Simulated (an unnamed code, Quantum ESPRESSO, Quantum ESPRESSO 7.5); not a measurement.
**The work function of Na(110), 5 layers, one monolayer of Ga on hollow sites, level by level**

Aim: the work function of each face of Na(110), 5 layers, one monolayer of Ga on hollow sites, and how it moves with functional, pseudopotentials and boundary condition.

Method: plane-wave DFT, PBE, GBRV ultrasoft pseudopotentials (geometry and cross-check by the unnamed code with PAW datasets; geometry under PBE), in Quantum ESPRESSO 7.5.

## (1) Set-up

The cell holds 6 atoms: 5 Na and 1 Ga. Cell: a = 3.663 Å, b = 3.663 Å, c = 30.964 Å, α = 90.0°, β = 90.0°, γ = 70.5°. It derives from Na. Vacuum lies along c.

## (2) Relaxation with the unnamed code

A relaxation in the unnamed code fixes the structure of this slab for the runs on it.

File input.yaml:

```yaml
crystal:
  lattice:
    - [2.9910616844, -2.115, 0.0]
    - [2.9910616844, 2.115, 0.0]
    - [0.0, 0.0, 30.9642467377]
  atoms:
    - { symbol: Na, position: [0.0, 0.0, 0.2680510871] }
    - { symbol: Na, position: [0.5, 0.5, 0.3646483565] }
    - { symbol: Na, position: [0.0, 0.0, 0.461245626] }
    - { symbol: Na, position: [0.5, 0.5, 0.5578428954] }
    - { symbol: Na, position: [0.0, 0.0, 0.6544401648] }
    - { symbol: Ga, position: [0.34, 0.34, 0.7202906262] }
kpoints:
  mp_grid: { grid: [8, 8, 1] }
hamiltonian:
  xc: pbe
scf:
  occupations: { method: fermi_dirac, width: 0.1 }
  convergence: { dr2_threshold: 1.0e-08 }
efield:
  axis: 3
  dipole_correction: true
  ramp_position: 0.97
  ramp_width: 0.04
relax:
  f_tol: 0.01
  constraints: [{ sites: [0, 1, 2] }]
output:
  write_potential: true
  write_density: true
  volumetric_format: npy
```

Started as:

```
$ dft run input.yaml --threads 4 --pin off --max-ram 8192MiB --backend cpu --events-out ev --progress --plain --runs-dir out
```

Numbers of over 12 decimals in the logs are rounded to 6 here.

Log:

```text
Engine: dft, aarch64-unknown-linux-gnu
Pseudopotentials: kind: paw
Pseudopotential: Na, paw, valence charge 9, recommended cutoff 420 eV (normal), Na.paw
Pseudopotential: Ga, paw, valence charge 13, recommended cutoff 420 eV (normal), Ga.paw
Functional definition: PBE
  parameter kappa = 0.804
  parameter beta = 0.066725
  exchange = pbe_x(kappa = kappa, mu = beta*pi^2/3)
  correlation = pbe_c(beta = beta)
Crystal: 6 atoms, lattice volume = 391.766 Å³
Basis set: ecut = 420 eV, 7605 PW (Γ), exchange–correlation on 50×50×432 points (8 copies of the dense FFT grid, shifted against one another)
Bands: 35, of which v1, the nominal top of the filled ones, is band 29 counted from 1 (28 counted from 0)
Symmetry: 2 space group operations
Space group: Cm (ITA 8), of the structure as read, at distance tolerance 7.3e-5 Å
k-points: 21 of 64 (time reversal used)
Non-local potential: Na, projectors of the file, l = 0: 3, l = 1: 2, l = 2: 1
Non-local potential: Ga, projectors of the file, l = 0: 2, l = 1: 2, l = 2: 3, l = 3: 1
PAW form: soft (Blöchl's): semilocal exchange-correlation on the pseudo side does not see the compensation charge
PAW one-centre angular grid: Na, 110 points (default); XC on 64 Gauss nodes
PAW one-centre angular grid: Ga, 590 points (default); XC on 64 Gauss nodes
Initial density: superposition of atomic densities (neutral atoms: chi_scale 0, normalization atom), corrected by the library's trained network
Initial wavefunctions: pseudopotential atomic-orbital guess
Functional: x = pbe(κ = 0.804, μ = 0.219515), c = pbe(β = 0.066725)
SCF iter   1: F=—  HF=-11214.107578 eV  |F-HF|=—  |Δ(HF+E_count)|=         —  Δρ=2.03e-3  dr2=1.07e0  ethr=1.77e-3  p=-0.048 e·Å  D=-2.23e-2 V/Å  ΔV_dip=0.69 eV  dr2_dipole=3.24e-1  V_vac-E_F(+/−)=3.83/3.13 eV  ⟨swp⟩=9.4  Hψ=3291  notcnv=0
efield: sawtooth ramp at fractional position 0.9700 (set: `efield.ramp_position`, or a place that a band, a saddle search or an elastic batch's reference lends), width 0.0400; the density the first Hamiltonian is built on has a dipole p = -0.048 e·Å; the dipole correction subtracts the counter field D = -2.23e-2 V/Å, which shifts the + side's vacuum level by +0.69 eV against the − side's; the planar-averaged density in the ramp window peaks in size at 1.6e-5 e/Å³
preconditioner: auto → LDOS  [metal: Δε(μ)=0.007 eV  Ē_g=3.828 eV  σ=0.100 eV  W_gap=0.02  n_scr=46 (ndim 8)  ℏωp=5.3 eV  f_vac=0.425  D(μ)=3.28/eV (n_scr^D=12)  β→1.0]
SCF iter   2: F=—  HF=-11214.060050 eV  |F-HF|=—  |Δ(HF+E_count)|=   4.75e-2  Δρ=7.15e-4  dr2=1.06e-2  ethr=1.77e-3  p=-0.076 e·Å  D=-3.51e-2 V/Å  ΔV_dip=1.09 eV  dr2_dipole=7.52e-3  V_vac-E_F(+/−)=3.94/2.86 eV  ⟨swp⟩=1.3  Hψ=918  notcnv=0
SCF iter   3: F=—  HF=-11214.059638 eV  |F-HF|=—  |Δ(HF+E_count)|=   4.12e-4  Δρ=4.67e-4  dr2=8.53e-4  ethr=1.83e-5  p=-0.073 e·Å  D=-3.36e-2 V/Å  ΔV_dip=1.04 eV  dr2_dipole=4.94e-5  V_vac-E_F(+/−)=3.92/2.87 eV  ⟨swp⟩=3.0  Hψ=1425  notcnv=0
SCF iter   4: F=—  HF=-11214.059428 eV  |F-HF|=—  |Δ(HF+E_count)|=   2.10e-4  Δρ=1.24e-4  dr2=1.63e-4  ethr=1.47e-6  p=-0.073 e·Å  D=-3.38e-2 V/Å  ΔV_dip=1.05 eV  dr2_dipole=2.00e-5  V_vac-E_F(+/−)=3.92/2.87 eV  ⟨swp⟩=2.0  Hψ=1264  notcnv=0
SCF iter   5: F=—  HF=-11214.059421 eV  |F-HF|=—  |Δ(HF+E_count)|=   7.64e-6  Δρ=7.82e-5  dr2=3.53e-5  ethr=2.80e-7  p=-0.073 e·Å  D=-3.36e-2 V/Å  ΔV_dip=1.04 eV  dr2_dipole=1.13e-6  V_vac-E_F(+/−)=3.91/2.87 eV  ⟨swp⟩=2.0  Hψ=916  notcnv=0
SCF iter   6: F=—  HF=-11214.059401 eV  |F-HF|=—  |Δ(HF+E_count)|=   1.93e-5  Δρ=1.78e-5  dr2=4.13e-6  ethr=6.08e-8  p=-0.073 e·Å  D=-3.36e-2 V/Å  ΔV_dip=1.04 eV  dr2_dipole=3.61e-8  V_vac-E_F(+/−)=3.91/2.87 eV  ⟨swp⟩=2.0  Hψ=922  notcnv=0
SCF iter   7: F=—  HF=-11214.059466 eV  |F-HF|=—  |Δ(HF+E_count)|=   6.42e-5  Δρ=5.25e-6  dr2=2.82e-7  ethr=7.13e-9  p=-0.072 e·Å  D=-3.35e-2 V/Å  ΔV_dip=1.04 eV  dr2_dipole=2.97e-8  V_vac-E_F(+/−)=3.90/2.87 eV  ⟨swp⟩=2.0  Hψ=942  notcnv=0
SCF iter   8: F=—  HF=-11214.059466 eV  |F-HF|=—  |Δ(HF+E_count)|=   5.01e-9  Δρ=1.08e-6  dr2=2.32e-8  ethr=4.87e-10  p=-0.072 e·Å  D=-3.35e-2 V/Å  ΔV_dip=1.04 eV  dr2_dipole=6.33e-9  V_vac-E_F(+/−)=3.90/2.87 eV  ⟨swp⟩=2.0  Hψ=1003  notcnv=0
SCF iter   9: F=-11214.059466 eV  HF=-11214.059466 eV  |F-HF|=3.35e-10  |Δ(HF+E_count)|=   2.00e-9  Δρ=2.43e-7  dr2=1.12e-9  ethr=1.72e-11  p=-0.072 e·Å  D=-3.35e-2 V/Å  ΔV_dip=1.04 eV  dr2_dipole=1.03e-10  V_vac-E_F(+/−)=3.90/2.87 eV  ⟨swp⟩=8.2  Hψ=4156  notcnv=0
SCF 1 converged in 9 iterations: F = -11214.059466 eV  dr2 = 1.12e-9
  greatest PAW one-centre occupation: 0.999 electrons in one spin orbital (limit 2), on the Na atom at site 4 (counted from 0), in its partial waves of l = 0
relax step   1: F+E_penalty+E_count = -11214.05946564 eV  Δ(F+E_penalty+E_count) = +0.000e0 eV  max|allowed force component| = 3.627e-1 eV/Å  Δτ_max = 0.0000 Å  (9 SCF iters, accepted)
Initial density: handed on by an earlier stage of this run
Initial wavefunctions: those handed on with the density
iter 1 solved again at ethr=3.43e-5 eV; its pass at ethr=3.10e-3 eV (dr2=1.99e-2 eV) is discarded
SCF iter   1: F=—  HF=-11214.099062 eV  |F-HF|=—  |Δ(HF+E_count)|=         —  Δρ=5.44e-4  dr2=1.29e-2  ethr=3.43e-5  p=-0.072 e·Å  D=-3.35e-2 V/Å  ΔV_dip=1.04 eV  dr2_dipole=6.03e-3  V_vac-E_F(+/−)=3.90/2.86 eV  ⟨swp⟩=1.1  Hψ=2289  notcnv=0
efield: sawtooth ramp at fractional position 0.9700 (set: `efield.ramp_position`, or a place that a band, a saddle search or an elastic batch's reference lends), width 0.0400; the density the first Hamiltonian is built on has a dipole p = -0.072 e·Å; the dipole correction subtracts the counter field D = -3.35e-2 V/Å, which shifts the + side's vacuum level by +1.04 eV against the − side's; the planar-averaged density in the ramp window peaks in size at 1.1e-5 e/Å³
preconditioner: auto → LDOS  [metal: Δε(μ)=0.021 eV  Ē_g=3.776 eV  σ=0.100 eV  W_gap=0.05  n_scr=46 (ndim 8)  ℏωp=5.3 eV  f_vac=0.424  D(μ)=3.20/eV (n_scr^D=10)  β→1.0]
SCF iter   2: F=—  HF=-11214.098326 eV  |F-HF|=—  |Δ(HF+E_count)|=   7.37e-4  Δρ=3.11e-4  dr2=4.97e-4  ethr=2.22e-5  p=-0.072 e·Å  D=-3.31e-2 V/Å  ΔV_dip=1.03 eV  dr2_dipole=3.45e-5  V_vac-E_F(+/−)=3.89/2.87 eV  ⟨swp⟩=2.0  Hψ=816  notcnv=0
SCF iter   3: F=—  HF=-11214.098337 eV  |F-HF|=—  |Δ(HF+E_count)|=   1.15e-5  Δρ=1.58e-4  dr2=2.15e-4  ethr=8.57e-7  p=-0.071 e·Å  D=-3.29e-2 V/Å  ΔV_dip=1.02 eV  dr2_dipole=2.56e-5  V_vac-E_F(+/−)=3.89/2.87 eV  ⟨swp⟩=2.0  Hψ=950  notcnv=0
[...]
SCF iter   8: F=—  HF=-11214.131590 eV  |F-HF|=—  |Δ(HF+E_count)|=   1.13e-8  Δρ=7.08e-7  dr2=3.92e-8  ethr=1.72e-11  p=-0.071 e·Å  D=-3.26e-2 V/Å  ΔV_dip=1.01 eV  dr2_dipole=3.02e-8  V_vac-E_F(+/−)=3.88/2.87 eV  ⟨swp⟩=8.2  Hψ=4149  notcnv=0
SCF iter   9: F=-11214.131590 eV  HF=-11214.131590 eV  |F-HF|=4.58e-10  |Δ(HF+E_count)|=  6.73e-11  Δρ=2.72e-7  dr2=4.23e-10  ethr=1.72e-11  p=-0.071 e·Å  D=-3.26e-2 V/Å  ΔV_dip=1.01 eV  dr2_dipole=1.71e-10  V_vac-E_F(+/−)=3.88/2.87 eV  ⟨swp⟩=6.0  Hψ=3686  notcnv=0
SCF 3 converged in 9 iterations: F = -11214.131590 eV  dr2 = 4.23e-10
relax step   3: F+E_penalty+E_count = -11214.13158989 eV  Δ(F+E_penalty+E_count) = -3.327e-2 eV  max|allowed force component| = 5.515e-2 eV/Å  Δτ_max = 0.1356 Å  (9 SCF iters, accepted)
[...]
relax step   4: F+E_penalty+E_count = -11214.13974556 eV  Δ(F+E_penalty+E_count) = -8.156e-3 eV  max|allowed force component| = 1.162e-2 eV/Å  Δτ_max = 0.1663 Å  (8 SCF iters, accepted)
[...]
relax step   5: F+E_penalty+E_count = -11214.13999401 eV  Δ(F+E_penalty+E_count) = -2.484e-4 eV  max|allowed force component| = 2.823e-3 eV/Å  Δτ_max = 0.0316 Å  (6 SCF iters, accepted)
[...]
relax step   6: F+E_penalty+E_count = -11214.14010222 eV  Δ(F+E_penalty+E_count) = -1.082e-4 eV  max|allowed force component| = 3.094e-3 eV/Å  Δτ_max = 0.0401 Å  (7 SCF iters, accepted)
[...]
relax step   7: F+E_penalty+E_count = -11214.14013331 eV  Δ(F+E_penalty+E_count) = -3.110e-5 eV  max|allowed force component| = 2.404e-3 eV/Å  Δτ_max = 0.0225 Å  (6 SCF iters, accepted)
SCF iter   1: F=—  HF=-11214.140175 eV  |F-HF|=—  |Δ(HF+E_count)|=         —  Δρ=2.15e-4  dr2=2.54e-4  ethr=6.12e-6  p=-0.070 e·Å  D=-3.25e-2 V/Å  ΔV_dip=1.00 eV  dr2_dipole=4.40e-5  V_vac-E_F(+/−)=3.88/2.87 eV  ⟨swp⟩=3.3  Hψ=1477  notcnv=0
efield: sawtooth ramp at fractional position 0.9700 (set: `efield.ramp_position`, or a place that a band, a saddle search or an elastic batch's reference lends), width 0.0400; the density the first Hamiltonian is built on has a dipole p = -0.070 e·Å; the dipole correction subtracts the counter field D = -3.25e-2 V/Å, which shifts the + side's vacuum level by +1.00 eV against the − side's; the planar-averaged density in the ramp window peaks in size at 1.5e-5 e/Å³
preconditioner: auto → LDOS  [metal: Δε(μ)=0.057 eV  Ē_g=3.770 eV  σ=0.100 eV  W_gap=0.14  n_scr=46 (ndim 8)  ℏωp=5.3 eV  f_vac=0.418  D(μ)=3.12/eV (n_scr^D=10)  β→1.0]
SCF iter   2: F=—  HF=-11214.140139 eV  |F-HF|=—  |Δ(HF+E_count)|=   3.62e-5  Δρ=7.99e-5  dr2=6.85e-5  ethr=4.38e-7  p=-0.070 e·Å  D=-3.24e-2 V/Å  ΔV_dip=1.00 eV  dr2_dipole=2.74e-5  V_vac-E_F(+/−)=3.88/2.87 eV  ⟨swp⟩=2.0  Hψ=1089  notcnv=0
SCF iter   3: F=—  HF=-11214.140099 eV  |F-HF|=—  |Δ(HF+E_count)|=   3.99e-5  Δρ=1.50e-5  dr2=4.45e-6  ethr=1.18e-7  p=-0.070 e·Å  D=-3.24e-2 V/Å  ΔV_dip=1.00 eV  dr2_dipole=2.62e-6  V_vac-E_F(+/−)=3.88/2.87 eV  ⟨swp⟩=2.0  Hψ=903  notcnv=0
SCF iter   4: F=—  HF=-11214.140168 eV  |F-HF|=—  |Δ(HF+E_count)|=   6.91e-5  Δρ=7.46e-6  dr2=3.44e-7  ethr=7.68e-9  p=-0.070 e·Å  D=-3.24e-2 V/Å  ΔV_dip=1.00 eV  dr2_dipole=1.05e-7  V_vac-E_F(+/−)=3.88/2.87 eV  ⟨swp⟩=2.0  Hψ=800  notcnv=0
SCF iter   5: F=—  HF=-11214.140168 eV  |F-HF|=—  |Δ(HF+E_count)|=   9.16e-8  Δρ=2.01e-6  dr2=3.53e-8  ethr=5.93e-10  p=-0.070 e·Å  D=-3.24e-2 V/Å  ΔV_dip=1.00 eV  dr2_dipole=1.14e-8  V_vac-E_F(+/−)=3.88/2.87 eV  ⟨swp⟩=2.0  Hψ=931  notcnv=0
SCF iter   6: F=—  HF=-11214.140168 eV  |F-HF|=—  |Δ(HF+E_count)|=   8.32e-9  Δρ=1.72e-6  dr2=2.05e-8  ethr=1.72e-11  p=-0.070 e·Å  D=-3.24e-2 V/Å  ΔV_dip=1.00 eV  dr2_dipole=1.03e-8  V_vac-E_F(+/−)=3.88/2.87 eV  ⟨swp⟩=7.9  Hψ=3870  notcnv=0
SCF iter   7: F=-11214.140168 eV  HF=-11214.140168 eV  |F-HF|=9.13e-10  |Δ(HF+E_count)|=   5.33e-9  Δρ=1.81e-7  dr2=7.65e-10  ethr=1.72e-11  p=-0.070 e·Å  D=-3.24e-2 V/Å  ΔV_dip=1.00 eV  dr2_dipole=4.41e-10  V_vac-E_F(+/−)=3.88/2.87 eV  ⟨swp⟩=5.6  Hψ=3583  notcnv=0
SCF 8 converged in 7 iterations: F = -11214.140168 eV  dr2 = 7.65e-10
relax step   8: F+E_penalty+E_count = -11214.14016824 eV  Δ(F+E_penalty+E_count) = -3.493e-5 eV  max|allowed force component| = 1.420e-3 eV/Å  Δτ_max = 0.0335 Å  (7 SCF iters, accepted)
NSCF: frozen V_eff on 21 k-points
the band table was solved once a step of the walk had ended and its energy, with any forces and stress, was formed, with the checks that follow a solve (3154 applications of the Hamiltonian). They found nothing against the state; the energy, forces and stress were not computed again (output.eigenvalues in the input reference)
WARN: The output density's exchange-correlation potential varies sharply where the density is thin. Do not read a vacuum level from v_tot or v_xc, or from such a field of the output density. On a cell that repeats whose density bears no net charge and no dipole along the vacuum's axis use v_es (v_loc + v_h of the components); under efield.dipole_correction with no amplitude use v_es + v_field, which holds any externa [...]
SCF converged after 7 iterations
Free energy (F): -11214.140168 eV
Harris-Foulkes:  -11214.140168 eV  (|F-HF|=9.13e-10)
Internal energy: -11214.035639 eV  (E = F + TS)
E sigma→0 (E₀):  -11214.087904 eV
Entropy (-TS):   -0.104529 eV (-17.422 meV/atom)
Fermi energy:    -0.281739 eV
Dipole field:    D = -0.032459 V/Å  (p = -0.070275 e·Å, saw-weighted, corrected)
Work function:   Φ+ = 3.8758 eV   Φ− = 2.8707 eV
Levels:          The Fermi level and band energies are counted from a zero that moves with the ramp; work functions are not
--- Per-component energies (eV) ---
  E_band       = -1462.430995
  E_kinetic    = 712.126335
  E_local      = -32973.697431  (includes V_loc(G=0)·N_el)
  E_nonlocal   = 995.986862
  E_hartree    = 15352.161594
  E_xc         = -259.050531
  E_vxc        = -301.396365  (∫ρ·V_xc dr)
  E_paw        = -3299.150653  (= ΣΔE_a)
  E_vpaw       = -601.574733  (= ΣTr[D̂ρ^β])
  E_aug_tail   = -0.000267  (compensation charges beyond the density's cutoff)
  E_efield     = 0.001141  (sawtooth field / dipole correction)
  E_vefield    = 1.804214  (∫n·V_field dr)
  E_ewald      = 8257.587313
  E_smearing   = -0.104529  (= −TS)
  E_closure    = 0.000000  (closes the sum)
  Σ components = -11214.140168   (vs F -11214.140168, Δ=0.00e0)
--- Forces (eV/Å), atoms counted from 1 ---
  atom   1  Na     0.00000161     0.00000000     0.02264368
  atom   2  Na    -0.00005258     0.00000000    -0.00534095
  atom   3  Na    -0.00138992     0.00000000    -0.01603980
  atom   4  Na     0.00015180     0.00000000    -0.00016831
  atom   5  Na     0.00142017     0.00000000     0.00010948
  atom   6  Ga    -0.00013057     0.00000000    -0.00120572
  max |Σ_I F_I| component: 1.62e-6 eV/Å
--- Band table (eV; the first three rows and the last of 21) ---
  k-point 0: bands = [... 25 lower, -6.8971, -3.3864, -2.9696, -2.3052, -1.5060, -0.5803, 0.3392, 1.6922, ... 2 higher]
  k-point 1: bands = [... 25 lower, -6.7335, -3.1841, -2.7695, -2.1088, -1.3143, -0.3933, 0.5198, 1.8777, ... 2 higher]
  k-point 2: bands = [... 25 lower, -6.2651, -2.5821, -2.1749, -1.5282, -0.7515, 0.1537, 0.8507, 1.0732, ... 2 higher]
  k-point 20: bands = [... 25 lower, -4.3781, -1.1798, 0.5825, 0.9435, 1.0144, 1.2577, 1.5676, 1.5967, ... 2 higher]
--- Relaxed structure (8 steps of the walk, 8 accepted, 0 SCFs on fresh bases) ---
  F+E_penalty+E_count = -11214.14016824 eV   max|allowed force component| = 1.420e-3 eV/Å
  atoms:
    - { symbol: Na, position: [0.0, 0.0, 0.2680510871] }
    - { symbol: Na, position: [0.500000, 0.500000, 0.3646483565] }
    - { symbol: Na, position: [0.0, 0.0, 0.461245626] }
    - { symbol: Na, position: [0.485208, 0.485208, 0.556860] }
    - { symbol: Na, position: [-0.031943, -0.031943, 0.653586] }
    - { symbol: Ga, position: [0.409923, 0.409923, 0.728716] }
```

The job ended after 63 s (4 threads of Arm Neoverse N1, shared host; peak memory 0.75 GiB; 4.1 min of CPU time).

Step by step:

```
step  energy less that of the first step (eV)  largest force component (eV/Å)
   1                                   0.0000                          0.3627
   2                                  -0.0389                          0.2202
   3                                  -0.0721                          0.0552
   4                                  -0.0803                          0.0116
   5                                  -0.0805                          0.0028
   6                                  -0.0806                          0.0031
   7                                  -0.0807                          0.0024
   8                                  -0.0807                          0.0014
```

The atoms that moved most (Å):

```
atom      dx     dy      dz  length
 Ga6   0.418  0.000   0.261   0.493
 Na5  -0.191  0.000  -0.026   0.193
 Na4  -0.088  0.000  -0.030   0.094
```

Final coordinates:

```xyz
6
Lattice="2.9911 -2.1150 0.0000 2.9911 2.1150 0.0000 0.0000 0.0000 30.9642" Properties=species:S:1:pos:R:3
Na    0.0000    0.0000    8.3000
Na    2.9911    0.0000   11.2911
Na    0.0000    0.0000   14.2821
Na    2.9026    0.0000   17.2427
Na   -0.1911    0.0000   20.2378
Ga    2.4522    0.0000   22.5642
```

The relaxation lowers the energy by 13 meV an atom. Held were the atoms numbered 1, 2 and 3; the forces quoted are those on the free ones.

Read from the output:

| Property | Result |
| --- | --- |
| free energy | -11214.1402 eV |
| energy at zero smearing | -11214.0879 eV |
| smearing term TS | 0.1045 eV |
| Fermi energy | -0.2817 eV |
| symmetry operations | 2 |
| work function of the upper face | 3.876 eV |
| work function of the lower face | 2.871 eV |
| dipole along the normal | -0.07028 e·Å |

(Part 1 of 7 ends here.)

[Logs are printed without paths, hosts, clocks, repeated set-up lines and the standing remarks that a program may print on its own settings, such as how far it seeks lower states.]

[Hosts, paths, dates, database ids (printed as entryN), source tags and the programs' standing remarks are cut or masked in the printed files.]

[Maps of the electrostatic potential energy from the unnamed code leave out the sawtooth potential of an applied field or a dipole correction, so their vacuum need not be flat; planar profiles and work functions include it.]
